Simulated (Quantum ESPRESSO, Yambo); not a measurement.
An input for Quantum ESPRESSO 7.5 (AlAs (honeycomb monolayer)):

```
&control
  calculation = 'bands'
  prefix = 'x'
  outdir = 'o'
  pseudo_dir = 'pseudo'
/
&system
  ibrav = 0
  nat = 2
  ntyp = 2
  ecutwfc = 100.0
  nbnd = 19
  force_symmorphic = .true.
/
&electrons
  conv_thr = 1e-9
  electron_maxstep = 80
  diago_full_acc = .true.
  diago_thr_init = 5e-6
/
ATOMIC_SPECIES
  Al 26.982 Al.upf
  As 74.922 As.upf
CELL_PARAMETERS angstrom
  4.0593090467 -0.0000000002 0.0000000000
  -2.0296545232 3.5154647563 0.0000000000
  0.0000000000 0.0000000000 14.0000000000
ATOMIC_POSITIONS crystal
  Al 0.3333333333 0.6666666667 0.4842778757
  As 0.6666666667 0.3333333333 0.5157221243
K_POINTS crystal
  25
  0.00000000 0.00000000 0.00000000 1
  0.06250000 0.00000000 0.00000000 1
  0.12500000 0.00000000 0.00000000 1
  0.18750000 0.00000000 0.00000000 1
  0.25000000 0.00000000 0.00000000 1
  0.31250000 0.00000000 0.00000000 1
  0.37500000 0.00000000 0.00000000 1
  0.43750000 0.00000000 0.00000000 1
  0.50000000 0.00000000 0.00000000 1
  0.47916667 0.04166667 0.00000000 1
  0.45833333 0.08333333 0.00000000 1
  0.43750000 0.12500000 0.00000000 1
  0.41666666 0.16666666 0.00000000 1
  0.39583333 0.20833333 0.00000000 1
  0.37500000 0.25000000 0.00000000 1
  0.35416666 0.29166666 0.00000000 1
  0.33333333 0.33333333 0.00000000 1
  0.29166666 0.29166666 0.00000000 1
  0.25000000 0.25000000 0.00000000 1
  0.20833333 0.20833333 0.00000000 1
  0.16666666 0.16666666 0.00000000 1
  0.12500000 0.12500000 0.00000000 1
  0.08333333 0.08333333 0.00000000 1
  0.04166667 0.04166667 0.00000000 1
  0.00000000 0.00000000 0.00000000 1
```

```sh
OMP_NUM_THREADS=1 mpirun -n 4 pw.x -nk 4 -in pw.in > pw.out
```

Question: How long will it take on 4 MPI ranks of Arm Neoverse V1, shared host, and how much memory?

It took 18 s; on shared hardware allow 9.1 s to 36 s. Peak host memory was 0.57 GiB.

[Paths, hosts, dates, memory and timing lines, banners, echoed tables and standing remarks are left out of the program output.]

[Logs are printed without paths, hosts, clocks, repeated set-up lines and the standing remarks that a program may print on its own settings, such as how far it seeks lower states.]

[Runs of the session that timed out or met a known fault of the program may be left out.]

[Hosts, paths, dates, database ids (printed as entryN), source tags and the programs' standing remarks are cut or masked in the printed files.]
